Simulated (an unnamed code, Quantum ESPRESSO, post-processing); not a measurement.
# Work function of Ir(100), 5 layers, one monolayer of Co on bridge sites, part 2 of 3

Wanted: work functions and the surface dipole of Ir(100), 5 layers, one monolayer of Co on bridge sites at several levels, with their cost.

Quantum ESPRESSO 7.5; plane-wave DFT, PBE, GBRV ultrasoft pseudopotentials; geometry and cross-check by the unnamed code with PAW datasets.

So far. Step 10 (Self-consistent run: open boundaries by the effective …): The upper level is 4.353 eV against 4.346 eV from the periodic run. Step 11 (Self-consistent run, with startingpot = atomic): The message: “c_bands (1): too many bands are not converged”. The message is a late symptom: the SCF loop had diverged, with an estimated accuracy of 4.76e+04 Ry in its last cycle.

## Step 13: Self-consistent run: vdW-DF-cx, GBRV ultrasoft

The geometry stays; functional or pseudopotentials change.

gbrv-vdw-df-cx.in reads:

```
&control
  prefix = 'gbrv-vdw-df-cx'
  outdir = './out'
  pseudo_dir = './pseudo'
  calculation = 'scf'
  tprnfor = .true.
/
&system
  ibrav = 0
  nat = 6
  ntyp = 2
  ecutwfc = 40
  ecutrho = 200
  input_dft = 'vdw-df-cx'
  occupations = 'smearing'
  smearing = 'mv'
  degauss = 0.02
  assume_isolated = 'esm'
  esm_bc = 'bc1'
/
&electrons
  conv_thr = 1e-07
  mixing_beta = 0.4
  electron_maxstep = 120
  mixing_mode = 'local-TF'
  startingpot = 'file'
/
ATOMIC_SPECIES
  Ir  192.2170  ir_pbe_v1.2.uspp.F.UPF
  Co  58.9332  co_pbe_v1.2.uspp.F.UPF
CELL_PARAMETERS angstrom
  2.71529003980000 0.00000000000000 0.00000000000000
  0.00000000000000 2.71529003980000 0.00000000000000
  0.00000000000000 0.00000000000000 26.68000000000000
ATOMIC_POSITIONS crystal
  Ir  0.000000000000 0.000000000000 -0.181805035141
  Ir  0.500000000000 0.500000000000 -0.109841017141
  Ir  0.000000000000 0.000000000000 -0.037876999141
  Ir  0.500000000000 0.500000000000 0.036416219551
  Ir  0.000000000000 0.000000000000 0.108221843622
  Co  0.500000000000 0.000000000000 0.181805035141
K_POINTS automatic
  10 10 1 0 0 0
```

Command:

```sh
cp -r out/gbrv-vdw-df-cx.pre.save out/gbrv-vdw-df-cx.save
OMP_NUM_THREADS=1 mpirun -n 4 pw.x -nk 4 -in gbrv-vdw-df-cx.in > gbrv-vdw-df-cx.out
```

Numbers from this step:

| Property | Result |
| --- | --- |
| free energy | -16407.8663 eV |
| Fermi energy | -5.125 eV |
| vacuum line at the lower end of the cell, over the Fermi level | 5.739 eV |
| vacuum line at the upper end of the cell, over the Fermi level | 4.512 eV |

Electrostatic potential energy of an electron; zero at the Fermi level. The potential energy, planar mean by z:

z (Å), potential energy, planar mean (eV) and a bar from the least value:
```
    -13.0        5.7 ##############################
    -12.5        5.7 ##############################
    -12.0        5.7 ##############################
    -11.5        5.7 ##############################
    -11.0        5.7 ##############################
    -10.5        5.7 ##############################
    -10.0        5.7 ##############################
     -9.5        5.7 ##############################
     -9.0        5.7 ##############################
     -8.5        5.7 ##############################
     -8.0        5.7 ##############################
     -7.5        5.7 ##############################
     -7.0        5.5 ##############################
     -6.5        4.9 #############################
     -6.0        2.6 ###########################
     -5.5       -7.2 ################
     -5.0      -21.3 ##
     -4.5      -17.6 #####
     -4.0       -4.3 ###################
     -3.5      -11.6 ############
     -3.0      -22.6 
     -2.5      -15.9 #######
     -2.0       -4.1 ####################
     -1.5      -14.3 #########
     -1.0      -22.8 
     -0.5      -13.3 ##########
      0.0       -3.3 #####################
      0.5      -14.6 #########
      1.0      -22.8 
      1.5      -13.1 ##########
      2.0       -4.4 ###################
      2.5      -17.1 ######
      3.0      -22.1 #
      3.5       -9.3 ##############
      4.0       -1.0 #######################
      4.5      -10.9 ############
      5.0      -16.8 ######
      5.5       -2.6 #####################
      6.0        2.6 ###########################
      6.5        3.9 ############################
      7.0        4.3 ############################
      7.5        4.4 #############################
      8.0        4.5 #############################
      8.5        4.5 #############################
      9.0        4.5 #############################
      9.5        4.5 #############################
     10.0        4.5 #############################
     10.5        4.5 #############################
     11.0        4.5 #############################
     11.5        4.5 #############################
     12.0        4.5 #############################
     12.5        4.5 #############################
     13.0        4.5 #############################
```

The upper face goes from 4.353 eV (PBE, GBRV) to 4.512 eV, a change of +0.158 eV.

## Step 14: SCF with pw.x: PBE, SPMS norm-conserving

Level of this step: plane-wave DFT, PBE, SPMS norm-conserving pseudopotentials (Quantum ESPRESSO 7.5).

spms-pbe.in is the input of step 13 with these lines changed:

```diff
@@ -1,3 +1,3 @@
 &control
-  prefix = 'gbrv-vdw-df-cx'
+  prefix = 'spms-pbe'
   outdir = './out'
@@ -11,5 +11,4 @@
   ntyp = 2
-  ecutwfc = 40
-  ecutrho = 200
-  input_dft = 'vdw-df-cx'
+  ecutwfc = 60
+  ecutrho = 240
   occupations = 'smearing'
@@ -25,7 +24,6 @@
   mixing_mode = 'local-TF'
-  startingpot = 'file'
 /
 ATOMIC_SPECIES
-  Ir  192.2170  ir_pbe_v1.2.uspp.F.UPF
-  Co  58.9332  co_pbe_v1.2.uspp.F.UPF
+  Ir  192.2170  77_Ir_17_2.5_2.6_pbe_n_v1.0.upf
+  Co  58.9332  27_Co_17_1.6_2.2_pbe_n_v1.0.upf
 CELL_PARAMETERS angstrom
```

Command:

```sh
OMP_NUM_THREADS=1 mpirun -n 4 pw.x -nk 4 -in spms-pbe.in > spms-pbe.out
```

Numbers from this step:

```
free energy                                                    : -19173.9662 eV
Fermi energy                                                   : -4.936 eV
vacuum line at the lower end of the cell, over the Fermi level : 5.553 eV
vacuum line at the upper end of the cell, over the Fermi level : 4.320 eV
```

Electrostatic potential energy of an electron; zero at the Fermi level. Potential energy, planar mean against z:

| z (Å) | potential energy, planar mean (eV) |
| --- | --- |
| -13.0 | 5.55 |
| -12.5 | 5.55 |
| -12.0 | 5.55 |
| -11.5 | 5.55 |
| -11.0 | 5.55 |
| -10.5 | 5.55 |
| -10.0 | 5.55 |
| -9.5 | 5.55 |
| -9.0 | 5.55 |
| -8.5 | 5.55 |
| -8.0 | 5.54 |
| -7.5 | 5.50 |
| -7.0 | 5.35 |
| -6.5 | 4.74 |
| -6.0 | 2.32 |
| -5.5 | -3.55 |
| -5.0 | -7.87 |
| -4.5 | -7.20 |
| -4.0 | -4.00 |
| -3.5 | -6.12 |
| -3.0 | -8.73 |
| -2.5 | -7.35 |
| -2.0 | -4.29 |
| -1.5 | -6.81 |
| -1.0 | -8.71 |
| -0.5 | -6.52 |
| 0.0 | -3.58 |
| 0.5 | -6.87 |
| 1.0 | -8.75 |
| 1.5 | -6.56 |
| 2.0 | -4.40 |
| 2.5 | -7.47 |
| 3.0 | -8.40 |
| 3.5 | -4.81 |
| 4.0 | -1.23 |
| 4.5 | -11.2 |
| 5.0 | -20.5 |
| 5.5 | -2.21 |
| 6.0 | 2.41 |
| 6.5 | 3.76 |
| 7.0 | 4.15 |
| 7.5 | 4.27 |
| 8.0 | 4.30 |
| 8.5 | 4.32 |
| 9.0 | 4.32 |
| 9.5 | 4.32 |
| 10.0 | 4.32 |
| 10.5 | 4.32 |
| 11.0 | 4.32 |
| 11.5 | 4.32 |
| 12.0 | 4.32 |
| 12.5 | 4.32 |
| 13.0 | 4.32 |

The upper face goes from 4.353 eV (PBE, GBRV) to 4.320 eV, a change of -0.034 eV from the pseudopotentials and their cutoffs.

## Step 15: Self-consistent run, with startingpot = atomic

Level of this step: plane-wave DFT, PW91, GBRV ultrasoft pseudopotentials made under PBE (Quantum ESPRESSO 7.5). input_dft overrides the functional of the files.

gbrv-pw91.try.in is the input of step 14 with these lines changed:

```diff
@@ -1,3 +1,3 @@
 &control
-  prefix = 'spms-pbe'
+  prefix = 'gbrv-pw91'
   outdir = './out'
@@ -11,4 +11,5 @@
   ntyp = 2
-  ecutwfc = 60
-  ecutrho = 240
+  ecutwfc = 40
+  ecutrho = 200
+  input_dft = 'pw91'
   occupations = 'smearing'
@@ -26,4 +27,4 @@
 ATOMIC_SPECIES
-  Ir  192.2170  77_Ir_17_2.5_2.6_pbe_n_v1.0.upf
-  Co  58.9332  27_Co_17_1.6_2.2_pbe_n_v1.0.upf
+  Ir  192.2170  ir_pbe_v1.2.uspp.F.UPF
+  Co  58.9332  co_pbe_v1.2.uspp.F.UPF
 CELL_PARAMETERS angstrom
```

Command:

```sh
OMP_NUM_THREADS=1 mpirun -n 4 pw.x -nk 4 -in gbrv-pw91.try.in > gbrv-pw91.try.out
```

This try failed: “exit 1”.

The message is a late symptom: the SCF loop had diverged, with an estimated accuracy of 3.42e+04 Ry in its last cycle.

## Step 16: Self-consistent run

gbrv-pw91.pre.in is the input of step 15 with these lines changed:

```diff
@@ -1,3 +1,3 @@
 &control
-  prefix = 'gbrv-pw91'
+  prefix = 'gbrv-pw91.pre'
   outdir = './out'
@@ -17,7 +17,5 @@
   degauss = 0.02
-  assume_isolated = 'esm'
-  esm_bc = 'bc1'
 /
 &electrons
-  conv_thr = 1e-07
+  conv_thr = 1e-05
   mixing_beta = 0.4
```

Command:

```sh
OMP_NUM_THREADS=1 mpirun -n 4 pw.x -nk 4 -in gbrv-pw91.pre.in > gbrv-pw91.pre.out
```

This step gave:

```
free energy  : -16439.3548 eV
Fermi energy : 7.042 eV
```

## Step 17: SCF with pw.x: PW91, GBRV ultrasoft

gbrv-pw91.in is the input of step 16 with these lines changed:

```diff
@@ -1,3 +1,3 @@
 &control
-  prefix = 'gbrv-pw91.pre'
+  prefix = 'gbrv-pw91'
   outdir = './out'
@@ -17,5 +17,7 @@
   degauss = 0.02
+  assume_isolated = 'esm'
+  esm_bc = 'bc1'
 /
 &electrons
-  conv_thr = 1e-05
+  conv_thr = 1e-07
   mixing_beta = 0.4
@@ -23,2 +25,3 @@
   mixing_mode = 'local-TF'
+  startingpot = 'file'
 /
```

Command:

```sh
cp -r out/gbrv-pw91.pre.save out/gbrv-pw91.save
OMP_NUM_THREADS=1 mpirun -n 4 pw.x -nk 4 -in gbrv-pw91.in > gbrv-pw91.out
```

This step gave:

| Quantity | Value |
| --- | --- |
| free energy | -16439.3526 eV |
| Fermi energy | -4.988 eV |
| vacuum line at the lower end of the cell, over the Fermi level | 5.598 eV |
| vacuum line at the upper end of the cell, over the Fermi level | 4.377 eV |

Electrostatic potential energy of an electron; zero at the Fermi level. Table of potential energy, planar mean by z:

| z (Å) | potential energy, planar mean (eV) |
| --- | --- |
| -13.0 | 5.60 |
| -12.5 | 5.60 |
| -12.0 | 5.60 |
| -11.5 | 5.60 |
| -11.0 | 5.60 |
| -10.5 | 5.60 |
| -10.0 | 5.60 |
| -9.5 | 5.60 |
| -9.0 | 5.60 |
| -8.5 | 5.59 |
| -8.0 | 5.59 |
| -7.5 | 5.54 |
| -7.0 | 5.40 |
| -6.5 | 4.78 |
| -6.0 | 2.47 |
| -5.5 | -7.31 |
| -5.0 | -21.4 |
| -4.5 | -17.7 |
| -4.0 | -4.45 |
| -3.5 | -11.7 |
| -3.0 | -22.8 |
| -2.5 | -16.1 |
| -2.0 | -4.26 |
| -1.5 | -14.4 |
| -1.0 | -22.9 |
| -0.5 | -13.5 |
| 0.0 | -3.45 |
| 0.5 | -14.7 |
| 1.0 | -22.9 |
| 1.5 | -13.2 |
| 2.0 | -4.57 |
| 2.5 | -17.2 |
| 3.0 | -22.2 |
| 3.5 | -9.43 |
| 4.0 | -1.09 |
| 4.5 | -11.0 |
| 5.0 | -16.8 |
| 5.5 | -2.63 |
| 6.0 | 2.48 |
| 6.5 | 3.80 |
| 7.0 | 4.21 |
| 7.5 | 4.33 |
| 8.0 | 4.36 |
| 8.5 | 4.37 |
| 9.0 | 4.38 |
| 9.5 | 4.38 |
| 10.0 | 4.38 |
| 10.5 | 4.38 |
| 11.0 | 4.38 |
| 11.5 | 4.38 |
| 12.0 | 4.38 |
| 12.5 | 4.38 |
| 13.0 | 4.38 |

The upper face goes from 4.353 eV (PBE, GBRV) to 4.377 eV, a change of +0.024 eV.

## Step 18: Ground state: no dipole correction

What happens without any correction? The same slab is run as a plain periodic cell.

Level of this step: plane-wave DFT, PBE, GBRV ultrasoft pseudopotentials (Quantum ESPRESSO 7.5).

nodip.in reads:

```
&control
  prefix = 'nodip'
  outdir = './out'
  pseudo_dir = './pseudo'
  calculation = 'scf'
  tprnfor = .true.
/
&system
  ibrav = 0
  nat = 6
  ntyp = 2
  ecutwfc = 40
  ecutrho = 200
  occupations = 'smearing'
  smearing = 'mv'
  degauss = 0.02
/
&electrons
  conv_thr = 1e-07
  mixing_beta = 0.4
  electron_maxstep = 120
  mixing_mode = 'local-TF'
/
ATOMIC_SPECIES
  Ir  192.2170  ir_pbe_v1.2.uspp.F.UPF
  Co  58.9332  co_pbe_v1.2.uspp.F.UPF
CELL_PARAMETERS angstrom
  2.71529003980000 0.00000000000000 0.00000000000000
  0.00000000000000 2.71529003980000 0.00000000000000
  0.00000000000000 0.00000000000000 26.68000000000000
ATOMIC_POSITIONS crystal
  Ir  0.000000000000 0.000000000000 0.311094452800
  Ir  0.500000000000 0.500000000000 0.383058470800
  Ir  0.000000000000 0.000000000000 0.455022488800
  Ir  0.500000000000 0.500000000000 0.529315707492
  Ir  0.000000000000 0.000000000000 0.601121331563
  Co  0.500000000000 0.000000000000 0.674704523082
K_POINTS automatic
  10 10 1 0 0 0
```

Command:

```sh
OMP_NUM_THREADS=1 mpirun -n 4 pw.x -nk 4 -in nodip.in > nodip.out
```

## Step 19: Potential by pp.x

nodip.pot.in reads:

```
&inputpp
  prefix = 'nodip'
  outdir = './out'
  filplot = 'nodip.pot.dat'
  plot_num = 11
/
```

Command:

```sh
OMP_NUM_THREADS=1 mpirun -n 4 pp.x -in nodip.pot.in > nodip.pot.out
```

Electrostatic potential energy of an electron; zero at the Fermi level. Table of potential energy, planar mean by z:

z (Å), potential energy, planar mean (eV) and a bar from the least value:
```
      0.0        5.0 ##############################
      0.5        5.0 ##############################
      1.0        5.0 ##############################
      1.5        5.1 ##############################
      2.0        5.1 ##############################
      2.5        5.2 ##############################
      3.0        5.2 ##############################
      3.5        5.3 ##############################
      4.0        5.3 ##############################
      4.5        5.4 ##############################
      5.0        5.4 ##############################
      5.5        5.4 ##############################
      6.0        5.3 ##############################
      6.5        5.0 ##############################
      7.0        3.4 ############################
      7.5       -2.8 #####################
      8.0      -18.8 ####
      8.5      -20.9 ##
      9.0       -7.3 ################
      9.5       -7.2 #################
     10.0      -21.3 ##
     10.5      -20.1 ###
     11.0       -6.0 ##################
     11.5       -9.6 ##############
     12.0      -22.3 
     12.5      -18.1 #####
     13.0       -4.3 ####################
     13.5       -9.9 ##############
     14.0      -22.4 
     14.5      -17.7 #####
     15.0       -4.7 ###################
     15.5      -12.7 ###########
     16.0      -22.7 
     16.5      -14.6 #########
     17.0       -1.5 #######################
     17.5       -6.4 #################
     18.0      -18.4 #####
     18.5       -6.5 #################
     19.0        1.5 ##########################
     19.5        3.5 ############################
     20.0        4.1 #############################
     20.5        4.3 #############################
     21.0        4.4 #############################
     21.5        4.5 #############################
     22.0        4.5 #############################
     22.5        4.6 #############################
     23.0        4.6 #############################
     23.5        4.7 #############################
     24.0        4.7 #############################
     24.5        4.8 #############################
     25.0        4.8 #############################
     25.5        4.9 #############################
     26.0        4.9 #############################
     26.5        4.9 ##############################
```

The vacuum now slopes by 90 meV/Å: the images' field stands in it, and it also polarises the slab.

## Step 20: All levels side by side

All levels:

| level | upper face (eV) | lower face (eV) | dipole (e Å) | CPU time (s) |
| --- | --- | --- | --- | --- |
| QE PBE GBRV, sawtooth | 4.346 | 5.542 | 0.04874 | - |
| QE PBE GBRV, ESM bc1 | 4.353 | 5.538 | - | - |
| QE vdW-DF-cx GBRV ultrasoft, ESM bc1 | 4.512 | 5.739 | - | - |
| QE PBE SPMS norm-conserving, ESM bc1 | 4.32 | 5.553 | - | - |
| QE PW91 GBRV ultrasoft, ESM bc1 | 4.377 | 5.598 | - | - |
| QE PBE GBRV, periodic uncorrected (sloping vacuum, so no single level) | 4.69 | 5.187 | - | - |
| unnamed-code PBE PAW, sawtooth (time of the whole relaxation) | 4.333 | 5.55 | 0.04957 | 196.7 |

The times are CPU seconds on a shared host.

[end of part 2 of 3]

[Logs are printed without paths, hosts, clocks, repeated set-up lines and the standing remarks that a program may print on its own settings, such as how far it seeks lower states.]

[Hosts, paths, dates, database ids (printed as entryN), source tags and the programs' standing remarks are cut or masked in the printed files.]

[Maps of the electrostatic potential energy from the unnamed code leave out the sawtooth potential of an applied field or a dipole correction, so their vacuum need not be flat; planar profiles and work functions include it.]
